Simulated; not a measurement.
Computed results, one entry a study.

### Simulated STM of Fe(100)-p(2x2)-Pb surface alloy

The cell holds 20 atoms: 19 Fe and 1 Pb. Cell: a = 5.740 Å, b = 5.740 Å, c = 23.264 Å, α = 90.0°, β = 90.0°, γ = 90.0°. Vacuum lies along c.

```yaml
method: plane-wave DFT, LDA, built-in PAW; Tersoff-Hamann images (and 1 further level or step)
program: unnamed code
settings_of_one_run: cutoff 420 eV, 10×10×1 k-mesh, Fermi-Dirac occupations, smearing width 0.05 eV, collinear spin, surface Fe(100)-p(2x2)-Pb surface alloy, biases (-0.3, -1, -2, 0.3, 1, 2) V, heights (2.5, 4) Å, PAW set soft 2, starting moments on Fe, summing to 47.5 μB
cost: 4 runs, 16 min in all on 4 threads of Intel Xeon Platinum 8375C at 2.90GHz (Ice Lake), shared host (the runs of this entry)
notes: The run is spin-polarised, with a total moment of 46.40 μB a cell (absolute 47.50). The program’s warnings: moment headroom below auto and xc potential rough in thin density. The in-plane cell was held at the value typed in, not relaxed. Spin-orbit coupling is left out, which matters for the bands of elements this heavy.
work_function: 4.31 eV
filled_states_sample_bias_minus_0p3_v_setpoint_the_mean_density_at_2p5_a: corrugation 1.1 Å, highest over Pb
filled_states_sample_bias_minus_0p3_v_setpoint_the_mean_density_at_4_a: corrugation 0.76 Å, highest over Pb
filled_states_sample_bias_minus_1_v_setpoint_the_mean_density_at_2p5_a: corrugation 0.76 Å, highest over Pb
filled_states_sample_bias_minus_1_v_setpoint_the_mean_density_at_4_a: corrugation 0.53 Å, highest over Pb
filled_states_sample_bias_minus_2_v_setpoint_the_mean_density_at_2p5_a: corrugation 0.81 Å, highest over Pb
filled_states_sample_bias_minus_2_v_setpoint_the_mean_density_at_4_a: corrugation 0.58 Å, highest over Pb
empty_states_sample_bias_plus_0p3_v_setpoint_the_mean_density_at_2p5_a: corrugation 1.2 Å, highest over Pb
empty_states_sample_bias_plus_0p3_v_setpoint_the_mean_density_at_4_a: corrugation 0.93 Å, highest over Pb
empty_states_sample_bias_plus_1_v_setpoint_the_mean_density_at_2p5_a: corrugation 0.63 Å, highest over Pb
empty_states_sample_bias_plus_1_v_setpoint_the_mean_density_at_4_a: corrugation 0.41 Å, highest over Pb
empty_states_sample_bias_plus_2_v_setpoint_the_mean_density_at_2p5_a: corrugation 0.60 Å, highest over Pb
empty_states_sample_bias_plus_2_v_setpoint_the_mean_density_at_4_a: corrugation 0.36 Å, highest over Pb
```

The bright spots lie over Pb in the filled states and over Pb in the empty states, with corrugations from 0.36 to 1.2 Å. Between 3 and 5 Å the density falls as exp(−2κz) with κ from 1.03 to 1.24 Å⁻¹, so the current drops by a factor of 7.8 to 12 per ångström.

[Logs are printed without paths, hosts, clocks, repeated set-up lines and the standing remarks that a program may print on its own settings, such as how far it seeks lower states.]

[Hosts, paths, dates, database ids (printed as entryN), source tags and the programs' standing remarks are cut or masked in the printed files.]
